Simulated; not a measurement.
# Al(110) / 3 layers Au(110) / Al(110): resistance against film thickness

Wanted: interface resistance and thickness dependence for Al(110) / 3 layers Au(110) / Al(110).

Program: an electronic-structure code. Level of theory: plane-wave DFT, PBEsol, PAW files; ballistic transport by layer matching (Landauer), zero bias; PAW set soft_1, in the first sound run; inputs show where later runs differ. Results are calculated unless marked as measured.

### 1. The starting structure

The cell holds 16 atoms: 13 Al and 3 Au. Its edges and angles: a = 2.862 Å, b = 4.048 Å, c = 22.996 Å, α = 90.0°, β = 90.0°, γ = 90.0°. It derives from Al and Au. Regions: lead, 13 atoms (13 Al); films, 3 atoms (3 Au). The structure is stacked along c, and the current runs across the ab planes.

### 2. With 3 layers

The film is laid into the lead at the lead's in-plane lattice, and the cell closes on the lead's own image. The mesh across the current, 26×18, is finer than the density's, because channels open and close sharply across the zone. Energies from -1 to 1 eV in steps of 0.036 eV cover the slope of the Fermi function at 300 K, so the program can form a conductance.

input.yaml reads:

```yaml
crystal:
  lattice:
    - [2.862347037, 0.0, 0.0]
    - [0.0, 4.04797, 0.0]
    - [0.0, 0.0, 22.9958491924]
  atoms:
    - { symbol: Al, position: [0.0, 0.0, 0.0311180837] }
    - { symbol: Al, position: [0.5, 0.5, 0.093354251] }
    - { symbol: Al, position: [0.0, 0.0, 0.1555904184] }
    - { symbol: Al, position: [0.5, 0.5, 0.2178265857] }
    - { symbol: Al, position: [0.0, 0.0, 0.280062753] }
    - { symbol: Al, position: [0.5, 0.5, 0.3422989204] }
    - { symbol: Au, position: [0.0, 0.0, 0.4052386415] }
    - { symbol: Au, position: [0.5, 0.5, 0.4688819163] }
    - { symbol: Au, position: [0.0, 0.0, 0.5325251912] }
    - { symbol: Al, position: [0.5, 0.5, 0.5954649123] }
    - { symbol: Al, position: [0.0, 0.0, 0.6577010796] }
    - { symbol: Al, position: [0.5, 0.5, 0.719937247] }
    - { symbol: Al, position: [0.0, 0.0, 0.7821734143] }
    - { symbol: Al, position: [0.5, 0.5, 0.8444095816] }
    - { symbol: Al, position: [0.0, 0.0, 0.906645749] }
    - { symbol: Al, position: [0.5, 0.5, 0.9688819163] }
kpoints:
  mp_grid: { grid: [13, 9, 2] }
hamiltonian:
  xc: pbesol
  pseudopotentials: { kind: paw, paw: { folder: soft_1 }, xc_functional: pbe }
scf:
  occupations: { method: fermi_dirac, width: 0.1 }
output:
  transmission: { leads: [[0, 1]], kmesh: [26, 18], e_range: [-1.0, 1.0], de: 0.036 }
  write_potential: true
  write_density: true
  volumetric_format: npy
  elf: true
```

Started as:

```sh
$ dft run input.yaml --threads 4 --pin off --max-ram 8192MiB --backend cpu --events-out ev --progress --plain --runs-dir out
```

Numbers of over 12 decimals in the logs are rounded to 6 here.

What it wrote:

```text
Engine: dft, aarch64-unknown-linux-gnu
Pseudopotentials: kind: paw
Pseudopotential: Al, paw, valence charge 3, recommended cutoff 420 eV (normal), soft_1/Al.paw
Pseudopotential: Au, paw, valence charge 19, recommended cutoff 420 eV (normal), soft_1/Au.paw
Functional definition: PBEsol
  exchange = pbesol_x
  correlation = pbesol_c
Crystal: 16 atoms, lattice volume = 266.446 Å³
Basis set: ecut = 420 eV, 5221 PW (Γ)
Bands: 64, of which v1, the nominal top of the filled ones, is band 48 counted from 1 (47 counted from 0)
Symmetry: 8 space group operations
Space group: Pmmm (ITA 47), of the structure as read, at distance tolerance 6.4e-5 Å
k-points: 70 of 234
Non-local potential: Al, projectors of the file, l = 0: 2, l = 1: 2, l = 2: 1
Non-local potential: Au, projectors of the file, l = 0: 3, l = 1: 2, l = 2: 2, l = 3: 1
PAW form: soft (Blöchl's): semilocal exchange-correlation on the pseudo side does not see the compensation charge
PAW frozen core: Al, regenerated for the run's functional, and the local potential with it (the file was generated under x = pbe(κ = 0.804, μ = 0.219515), c = pbe(β = 0.066725))
PAW frozen core: Au, regenerated for the run's functional, and the local potential with it (the file was generated under x = pbe(κ = 0.804, μ = 0.219515), c = pbe(β = 0.066725))
PAW one-centre angular grid: Al, 110 points (default); XC on 64 Gauss nodes
PAW one-centre angular grid: Au, 590 points (default); XC on 64 Gauss nodes
Initial density: superposition of atomic densities (chi_scale 0.1, normalization cell, long waves of neutral atoms (reshape's long-wave potential 16.64 eV rms, cloud 2.57 Å wide))
Initial wavefunctions: pseudopotential atomic-orbital guess
Functional: x = pbesol(κ = 0.804, μ = 0.123457), c = pbesol(β = 0.046)
SCF iter   1: F=—  HF=-45885.170066 eV  |F-HF|=—  |Δ(HF+E_count)|=         —  Δρ=2.47e-1  dr2=2.58e3  ethr=3.10e-3  ⟨swp⟩=7.8  Hψ=20277  notcnv=0  defer=2
preconditioner: auto → Kerker (q_TF=auto, 2.301 Å⁻¹)  [metal: Δε(μ)=0.005 eV  Ē_g=6.085 eV  σ=0.100 eV  W_gap=0.01  n_scr=52 (ndim 8)  ℏωp=19.3 eV  f_vac=0.000  D(μ)=11.80/eV (n_scr^D=108)]
SCF iter   2: F=—  HF=-45857.464680 eV  |F-HF|=—  |Δ(HF+E_count)|=    2.77e1  Δρ=1.10e-1  dr2=6.02e2  ethr=3.10e-3  ⟨swp⟩=4.3  Hψ=10754  notcnv=0  defer=41
SCF iter   3: F=—  HF=-45848.599747 eV  |F-HF|=—  |Δ(HF+E_count)|=    8.86e0  Δρ=2.80e-2  dr2=6.41e1  ethr=3.10e-3  ⟨swp⟩=4.7  Hψ=10220  notcnv=0  defer=85
SCF iter   4: F=—  HF=-45847.255182 eV  |F-HF|=—  |Δ(HF+E_count)|=    1.34e0  Δρ=1.73e-2  dr2=2.42e1  ethr=3.10e-3  ⟨swp⟩=3.7  Hψ=8508  notcnv=0  defer=122
SCF iter   5: F=—  HF=-45846.828767 eV  |F-HF|=—  |Δ(HF+E_count)|=   4.26e-1  Δρ=1.08e-2  dr2=9.20e0  ethr=3.10e-3  ⟨swp⟩=1.6  Hψ=4447  notcnv=0  defer=121
SCF iter   6: F=—  HF=-45846.595028 eV  |F-HF|=—  |Δ(HF+E_count)|=   2.34e-1  Δρ=5.01e-3  dr2=1.47e0  ethr=3.10e-3  ⟨swp⟩=3.5  Hψ=6152  notcnv=0  defer=144
SCF iter   7: F=—  HF=-45846.549520 eV  |F-HF|=—  |Δ(HF+E_count)|=   4.55e-2  Δρ=1.81e-3  dr2=1.86e-1  ethr=1.53e-3  ⟨swp⟩=1.8  Hψ=4627  notcnv=0  defer=160
SCF iter   8: F=—  HF=-45846.542879 eV  |F-HF|=—  |Δ(HF+E_count)|=   6.64e-3  Δρ=2.49e-4  dr2=3.37e-4  ethr=1.94e-4  ⟨swp⟩=2.2  Hψ=5068  notcnv=0  defer=162
SCF iter   9: F=—  HF=-45846.543247 eV  |F-HF|=—  |Δ(HF+E_count)|=   3.68e-4  Δρ=1.03e-4  dr2=7.07e-4  ethr=3.51e-7  ⟨swp⟩=2.8  Hψ=8047  notcnv=0  defer=155
SCF iter  10: F=—  HF=-45846.543233 eV  |F-HF|=—  |Δ(HF+E_count)|=   1.42e-5  Δρ=2.55e-5  dr2=7.04e-6  ethr=3.51e-7  ⟨swp⟩=1.0  Hψ=4333  notcnv=0  defer=155
SCF iter  11: F=—  HF=-45846.543254 eV  |F-HF|=—  |Δ(HF+E_count)|=   2.06e-5  Δρ=6.06e-6  dr2=3.85e-7  ethr=7.34e-9  ⟨swp⟩=2.0  Hψ=5932  notcnv=0  defer=155
SCF iter  12: F=-45846.543254 eV  HF=-45846.543254 eV  |F-HF|=7.11e-9  |Δ(HF+E_count)|=   3.84e-8  Δρ=1.13e-6  dr2=8.65e-9  ethr=1.04e-10  ⟨swp⟩=13.1  Hψ=18170  notcnv=0
SCF 1 converged in 12 iterations: F = -45846.543254 eV  dr2 = 8.65e-9
  greatest PAW one-centre occupation: 1.000 electrons in one spin orbital (limit 2), on the Au atom at site 8 (counted from 0), in its partial waves of l = 0
transmission: 448 of 4480 steps passed
transmission: 896 of 4480 steps passed
[...]
transmission: 4480 of 4480 steps passed
SCF converged after 12 iterations
Free energy (F): -45846.543254 eV
Harris-Foulkes:  -45846.543254 eV  (|F-HF|=7.11e-9)
Internal energy: -45846.332245 eV  (E = F + TS)
E sigma→0 (E₀):  -45846.437749 eV
Entropy (-TS):   -0.211009 eV (-13.188 meV/atom)
Fermi energy:    10.345360 eV
--- Per-component energies (eV) ---
  E_band       = -1006.986461
  E_kinetic    = 2024.428785
  E_local      = -50810.882764  (includes V_loc(G=0)·N_el)
  E_nonlocal   = 431.494914
  E_hartree    = 24875.021147
  E_xc         = -1128.923111
  E_vxc        = -1165.248760  (∫ρ·V_xc dr)
  E_paw        = -34706.292460  (= ΣΔE_a)
  E_vpaw       = -1236.806003  (= ΣTr[D̂ρ^β])
  E_aug_tail   = 0.004890  (compensation charges beyond the density's cutoff)
  E_ewald      = 13467.638966
  E_core_change = 1.177389  (= ΣΔE_core)
  E_smearing   = -0.211009  (= −TS)
  E_closure    = 0.000000  (closes the sum)
  Σ components = -45846.543254   (vs F -45846.543254, Δ=0.00e0)
--- Band table (eV; the first three rows and the last of 70) ---
  k-point 0: bands = [... 44 lower, 9.4217, 9.5148, 10.0509, 10.1876, 10.4775, 10.7900, 10.9239, 11.1029, ... 12 higher]
  k-point 1: bands = [... 44 lower, 9.1286, 9.7762, 9.8390, 10.1365, 10.3038, 11.0126, 11.6544, 11.8332, ... 12 higher]
  k-point 2: bands = [... 44 lower, 9.8155, 10.0547, 10.2452, 10.2993, 10.7483, 11.0533, 11.6634, 11.6969, ... 12 higher]
  k-point 69: bands = [... 44 lower, 8.2551, 8.4320, 8.5344, 8.5888, 9.0625, 9.3041, 9.4363, 9.7274, ... 12 higher]
--- Transmission ---
  basis      : 101 plane waves across, 32 finite elements along
  points     : 140, standing for a mesh of 26 x 18
  filling    : by the input's occupations and mesh, since the crystals that have channels conduct as metals do. If one of these is a semiconductor, that mesh has misplaced its level
  energies   : 56 from -1.000000 to 0.980000 eV about the Fermi level, 0.036000 eV apart; the leads are filled to 0.000000 eV, and channels, transmission and decay are at 0.008000 eV
  crystal 0  : Al2, at the sites [0, 1], period 2.8623 Å, over 18.61 Å; its Hamiltonian steps by up to 10.3 meV
    offset         : up to 0.0000 Å between an atom of the period and one for which it stands
    filled         : 10.9 meV under the level at which it is neutral
    channels       : 2.185897e0 a spin
    conductance    : 1.4561e15 S/m² at 300 K; may be off by some 0.0 % by where its bands' edges are placed, 7.0 % from the k-mesh, 0.1 % from the distance to neutral
    slowest decay  : 0.0093 /Å at (0.5000, 0.3333)
  junction   : crystal 0 to crystal 0, 0.00 to 20.13 Å
    transmission   : 1.067324e0 a spin
    conductance    : 7.1171e14 S/m² at 300 K (7.4754e14 on every other point, 7.1157e14 on every other energy)
    error estimate : 0.0 % from the energy spacing and 0.0 % from band edges of the leads and from resonances (wavevectors taken as independent; lower de), 6.8 % from the k-mesh, 2.3 % from the steps of its leads' Hamiltonians or their offsets (lay more layers), 0.1 % from the distance to neutral
    resistance     : 7.1834e-4 Ω µm² beyond half of each lead's own
```

Wall time 5.3 min (4 threads of Arm Neoverse V2, shared host); peak memory 1.2 GiB; 20 min of CPU time.

This step gave:

- free energy: -45846.5433 eV
- energy at zero smearing: -45846.4377 eV
- Fermi energy: 10.35 eV
- cell area: 11.59 Å²
- step of the lead's potential: 10.3 meV
- ballistic conductance of the lead: 1.46e15 S/m²
- estimated errors of the lead's conductance: 0, 7, 0.1 % (band edges, k-mesh, distance from neutral)
- lead conductance per cell: 2.177 G₀
- conductance of the junction: 7.12e14 S/m²
- junction conductance per cell: 1.064 G₀
- estimated errors of the junction's conductance: 0, 0, 6.8, 2.3, 0.1 % (energy step, band edges, k-mesh, leads' steps, distance from neutral)
- area resistance that the stack adds (contact term taken off, spin by spin): 0.7183 fΩ m²

Per spin. Table of transmission, zone mean by energy, zero at the Fermi level:

```csv
energy (eV),"transmission, zone mean"
-1.000,1.01
-0.892,1.01
-0.820,1.01
-0.712,1.02
-0.640,1.02
-0.532,1.05
-0.496,1.06
-0.424,1.04
-0.352,1.04
-0.244,1.04
-0.136,1.02
-0.064,1.05
0.008,1.07
0.044,1.06
0.116,1.09
0.224,1.12
0.332,1.12
0.404,1.13
0.512,1.13
0.620,1.13
0.692,1.16
0.800,1.20
0.872,1.19
0.980,1.18
```

Per spin. The open channels, zone mean, lead by energy, zero at the Fermi level:

energy (eV), open channels, zone mean, lead and a bar from the least value:
```
   -1.000       2.08 ###
   -0.928       2.09 ####
   -0.856       2.11 ######
   -0.784       2.10 ####
   -0.712       2.11 ######
   -0.676       2.11 ######
   -0.604       2.08 ###
   -0.532       2.07 ##
   -0.460       2.07 ###
   -0.388       2.07 ###
   -0.316       2.07 ###
   -0.244       2.04 #
   -0.172       2.04 
   -0.100       2.07 ###
   -0.028       2.20 ############
    0.008       2.19 ###########
    0.080       2.19 ###########
    0.152       2.25 ################
    0.224       2.37 ########################
    0.296       2.37 ########################
    0.368       2.38 #########################
    0.440       2.35 ######################
    0.512       2.32 #####################
    0.584       2.31 ####################
    0.656       2.35 ######################
    0.692       2.37 ########################
    0.764       2.42 ###########################
    0.836       2.41 ###########################
    0.908       2.44 #############################
    0.980       2.46 ##############################
```

Transmission over k1 and k2. At 0.0080 eV from the Fermi level.

Values, 12 rows by 16 columns, each cell a mean:
```
0.39 0.60 1.00 1.26 1.82 1.56 1.16 0.91 0.85 0.98 1.30 1.72 1.74 1.03 0.88 0.53
0.67 1.59 1.10 0.98 1.68 1.80 1.47 1.22 1.14 1.29 1.60 1.88 1.38 0.88 1.35 1.68
1.13 1.11 1.00 0.31 1.18 1.85 1.90 1.79 1.74 1.83 1.92 1.71 0.71 0.51 1.14 0.87
0.76 0.58 0.87 0.25 0.37 1.35 1.78 1.90 1.90 1.89 1.66 0.99 0.18 0.55 0.76 0.71
0.39 0.79 0.46 0.45 0.12 0.85 1.10 1.72 1.83 1.54 0.87 0.64 0.11 0.60 0.50 0.80
0.31 0.86 0.73 0.49 0.50 0.80 0.96 1.55 1.70 1.36 0.76 0.82 0.27 0.68 0.84 0.75
0.36 0.82 0.47 0.42 0.12 0.71 0.79 1.58 1.73 1.36 0.53 0.64 0.09 0.51 0.62 0.78
0.57 0.48 0.71 0.38 0.12 1.13 1.61 1.88 1.91 1.82 1.43 0.73 0.08 0.64 0.55 0.64
1.06 1.07 0.96 0.21 1.03 1.76 1.91 1.86 1.82 1.88 1.91 1.57 0.57 0.46 1.07 0.94
0.86 1.48 1.11 0.71 1.52 1.90 1.67 1.45 1.38 1.52 1.78 1.90 1.10 0.73 1.38 1.42
0.50 1.04 1.00 1.23 1.82 1.61 1.22 0.96 0.90 1.04 1.36 1.76 1.72 1.01 1.01 1.05
0.09 0.05 0.33 1.50 1.81 1.47 1.08 0.83 0.77 0.90 1.21 1.64 1.81 0.95 0.25 0.00
```
Columns: k1 (b1) from -0.5 to 0.462; rows upwards: k2 (b2) from -0.5 to 0.444.

Open channels over k1 and k2. At 0.0080 eV from the Fermi level.

Values, 12 rows by 16 columns, each cell a mean:
```
1.33 1.44 2.00 2.92 2.31 2.00 2.00 2.00 2.00 2.00 2.00 2.00 2.69 2.54 1.85 1.33
1.54 3.90 2.26 1.23 1.90 2.00 2.00 2.00 2.00 2.00 2.00 2.00 1.72 1.15 3.18 4.00
3.23 3.38 3.00 1.15 2.31 2.00 2.00 2.00 2.00 2.00 2.00 2.31 1.62 1.92 3.23 2.77
3.74 2.46 3.00 1.97 1.49 2.00 2.00 2.00 2.00 2.00 2.00 1.90 1.31 2.64 2.77 2.82
2.26 2.72 2.03 2.33 1.31 2.03 1.97 3.00 3.00 2.79 1.67 1.97 1.26 2.69 2.08 2.79
2.00 2.36 2.64 2.54 1.97 2.69 2.49 3.00 3.00 2.90 2.33 2.64 1.87 2.69 2.74 2.13
2.13 2.74 1.97 2.28 1.54 2.05 1.72 3.00 3.00 2.74 1.33 2.26 1.36 2.38 2.38 2.59
3.46 2.23 2.69 2.38 1.08 2.00 2.08 2.33 2.33 2.28 2.00 1.69 1.15 3.00 2.28 2.90
3.23 3.38 3.00 1.15 2.31 2.00 2.00 2.00 2.00 2.00 2.00 2.31 1.62 1.92 3.23 2.77
2.10 3.79 2.59 1.05 1.90 2.00 2.00 2.00 2.00 2.00 2.00 2.10 1.41 1.31 3.44 3.59
1.44 2.56 2.00 2.31 2.31 2.00 2.00 2.00 2.00 2.00 2.00 2.00 2.62 2.00 2.15 2.67
0.41 0.10 0.67 3.23 2.10 2.00 2.00 2.00 2.00 2.00 2.00 2.00 2.36 2.46 0.51 0.00
```
Columns: k1 (b1) from -0.5 to 0.462; rows upwards: k2 (b2) from -0.5 to 0.444.

Valence density in the ca plane at fractional y = 0.000, with atoms of Al and Au within 0.2 Å of it. It is the smooth field of the valence electrons, not physical close to the nuclei.

Values in units of 1e0 e/Å³, 5 rows by 16 columns, each cell a mean:
```
0.1 0.2 0.2 0.1 0.2 0.2 0.1 0.3 4.9 5.3 0.3 5.6 4.6 0.2 0.1 0.2
0.2 0.2 0.2 0.2 0.1 0.2 0.2 0.2 0.8 0.8 0.2 0.8 0.7 0.1 0.2 0.2
0.2 0.1 0.2 0.2 0.1 0.2 0.2 0.1 0.3 0.3 0.1 0.3 0.3 0.1 0.2 0.2
0.2 0.2 0.2 0.2 0.2 0.2 0.2 0.2 1.6 1.8 0.2 1.8 1.5 0.2 0.2 0.2
0.1 0.2 0.2 0.1 0.2 0.2 0.1 0.3 6.4 6.9 0.4 7.3 6.0 0.3 0.1 0.2
```
Columns run along c (16.0 Å, from fractional 0.03 to 0.72 of the cell), rows up along a (2.9 Å). Atoms in or near the plane, at fractional coordinates: Al at (0.03, 0.00), Al at (0.16, 0.00), Al at (0.28, 0.00), Au at (0.41, 0.00), Au at (0.53, 0.00), Al at (0.66, 0.00).

ELF in the ca plane at fractional y = 0.000, with atoms of Al and Au within 0.2 Å of it. It is the smooth field of the valence electrons, not physical close to the nuclei.

Ten even steps from '0' (0.08) to '9' (0.78), each cell a mean:
```
00167761001677610025434687631246886435500027
22465564224655642244323565421135654334532355
77643346776433467753222333210123332222467764
77632235775322468752111222110011222111367753
77642236776322468752112222210012222211367763
55554455555544565554223454321124543223455565
00266662002666620025434676531246765334510036
14057761230677604116535798632246996435504127
```
Columns run along c (16.0 Å, from fractional 0.03 to 0.72 of the cell), rows up along a (2.9 Å). Atoms in or near the plane, at fractional coordinates: Al at (0.03, 0.00), Al at (0.16, 0.00), Al at (0.28, 0.00), Au at (0.41, 0.00), Au at (0.53, 0.00), Al at (0.66, 0.00).

Electrostatic potential energy in the ca plane at fractional y = 0.000, with atoms of Al and Au within 0.2 Å of it. With pseudopotentials it is smooth inside the atoms' cores, unlike the true potential.

Ten even steps from '0' (-38 eV) to '9' (14 eV), each cell a mean:
```
89778976996788769867984000179850001698679867
66689986666899866668997312489973114899866668
77899998778999987789999767899997668999987789
99999999999999999999999999999999999999999999
88899999889999998899999888999998889999988899
66789987667899876678998534699985346899876679
77679976776799767768995100279961002799767768
99768877997788679967984000169840001688679967
```
Columns run along c (16.0 Å, from fractional 0.03 to 0.72 of the cell; values clipped at the 3rd and 97th percentile), rows up along a (2.9 Å). Atoms in or near the plane, at fractional coordinates: Al at (0.03, 0.00), Al at (0.16, 0.00), Al at (0.28, 0.00), Au at (0.41, 0.00), Au at (0.53, 0.00), Al at (0.66, 0.00).

The lead's potential steps by 10 meV from period to period, small in itself. The program estimates the junction's conductance to 6.8 % from the k-mesh, 0.1 % from the leads' distance from neutral and 2.3 % from their steps.

By hand: 1/G − 1/G_lead = 1/0.7117 − 1/1.456 = 0.718 fΩ m² with G in 10¹⁵ S/m².

### 3. With 5 layers, k-mesh 13×9×1, film layers 5

The stack now holds 5 film layers; the k-mesh follows the cell, and the energies span -0.27 to 0.27 eV.

System of this step: Al(110) / 5 layers Au(110) / Al(110). The cell holds 18 atoms: 13 Al and 5 Au. Its edges and angles: a = 2.862 Å, b = 4.048 Å, c = 25.923 Å, α = 90.0°, β = 90.0°, γ = 90.0°. It derives from Al and Au. Regions: lead, 13 atoms (13 Al); films, 5 atoms (5 Au). The structure is stacked along c, and the current runs across the ab planes.

input.yaml reads:

```yaml
crystal:
  lattice:
    - [2.862347037, 0.0, 0.0]
    - [0.0, 4.04797, 0.0]
    - [0.0, 0.0, 25.9229114934]
  atoms:
    - { symbol: Al, position: [0.0, 0.0, 0.0276044132] }
    - { symbol: Al, position: [0.5, 0.5, 0.0828132395] }
    - { symbol: Al, position: [0.0, 0.0, 0.1380220658] }
    - { symbol: Al, position: [0.5, 0.5, 0.1932308921] }
    - { symbol: Al, position: [0.0, 0.0, 0.2484397185] }
    - { symbol: Al, position: [0.5, 0.5, 0.3036485448] }
    - { symbol: Au, position: [0.0, 0.0, 0.3594814837] }
    - { symbol: Au, position: [0.5, 0.5, 0.4159385353] }
    - { symbol: Au, position: [0.0, 0.0, 0.4723955868] }
    - { symbol: Au, position: [0.5, 0.5, 0.5288526384] }
    - { symbol: Au, position: [0.0, 0.0, 0.5853096899] }
    - { symbol: Al, position: [0.5, 0.5, 0.6411426289] }
    - { symbol: Al, position: [0.0, 0.0, 0.6963514552] }
    - { symbol: Al, position: [0.5, 0.5, 0.7515602815] }
    - { symbol: Al, position: [0.0, 0.0, 0.8067691079] }
    - { symbol: Al, position: [0.5, 0.5, 0.8619779342] }
    - { symbol: Al, position: [0.0, 0.0, 0.9171867605] }
    - { symbol: Al, position: [0.5, 0.5, 0.9723955868] }
kpoints:
  mp_grid: { grid: [13, 9, 1] }
hamiltonian:
  xc: pbesol
  pseudopotentials: { kind: paw, paw: { folder: soft_1 }, xc_functional: pbe }
scf:
  occupations: { method: fermi_dirac, width: 0.1 }
output:
  transmission:
    leads: [[0, 1]]
    kmesh: [26, 18]
    e_range: [-0.27, 0.27]
    de: 0.036
  write_potential: true
  write_density: true
  volumetric_format: npy
```

What it wrote:

```text
[...]
Crystal: 18 atoms, lattice volume = 300.361 Å³
Basis set: ecut = 420 eV, 5871 PW (Γ)
Bands: 85, of which v1, the nominal top of the filled ones, is band 67 counted from 1 (66 counted from 0)
Symmetry: 8 space group operations
[...]
k-points: 35 of 117
[...]
--- Transmission ---
  basis      : 101 plane waves across, 33 finite elements along
  points     : 140, standing for a mesh of 26 x 18
[...]
filled         : 19.0 meV under the level at which it is neutral
    channels       : 2.185897e0 a spin
[...]
slowest decay  : 0.0103 /Å at (0.5000, 0.3333)
  junction   : crystal 0 to crystal 0, 0.00 to 23.06 Å
    transmission   : 9.458765e-1 a spin
[...]
resistance     : 9.1731e-4 Ω µm² beyond half of each lead's own
[key lines of the parts left out:]
SCF converged after 12 iterations
Free energy (F): -71864.304212 eV
Fermi energy:    11.490433 eV
```

Wall time 2.8 min (4 threads); peak memory 1.2 GiB.

Numbers from this step:

```yaml
free_energy: -71864.3042 eV
energy_at_zero_smearing: -71864.1988 eV
fermi_energy: 11.49 eV
step_of_the_lead_s_potential: 6.6 meV
ballistic_conductance_of_the_lead: 1.45e15 S/m²
lead_conductance_per_cell: 2.175 G₀
conductance_of_the_junction: 6.23e14 S/m²
junction_conductance_per_cell: 0.9319 G₀
estimated_errors_of_the_junction_s_conductance: 0.2, 0.1, 7.1, 2, 0.4 % (energy step, band edges, k-mesh, leads' steps, distance from neutral)
area_resistance_that_the_stack_adds_contact_term_taken_off_spin_by_spin: 0.9173 fΩ m²
```

Per spin. Transmission, zone mean against energy, zero at the Fermi level:

```csv
energy (eV),"transmission, zone mean"
-0.270,0.907
-0.234,0.909
-0.198,0.914
-0.162,0.891
-0.126,0.888
-0.090,0.887
-0.054,0.923
-0.018,0.929
0.018,0.946
0.054,0.942
0.090,0.932
0.126,0.957
0.162,0.961
0.198,0.963
0.234,0.985
0.270,0.994
```

The conductance of the junction is 6.2e14 S/m², 12 % under the 7.1e14 S/m² of the last finished run, no more than the error estimates, leads' steps apart, of 6.8 and 7.1 % together.

[end of part 1 of 2]

[Logs are printed without paths, hosts, clocks, repeated set-up lines and the standing remarks that a program may print on its own settings, such as how far it seeks lower states.]

[Hosts, paths, dates, database ids (printed as entryN), source tags and the programs' standing remarks are cut or masked in the printed files.]
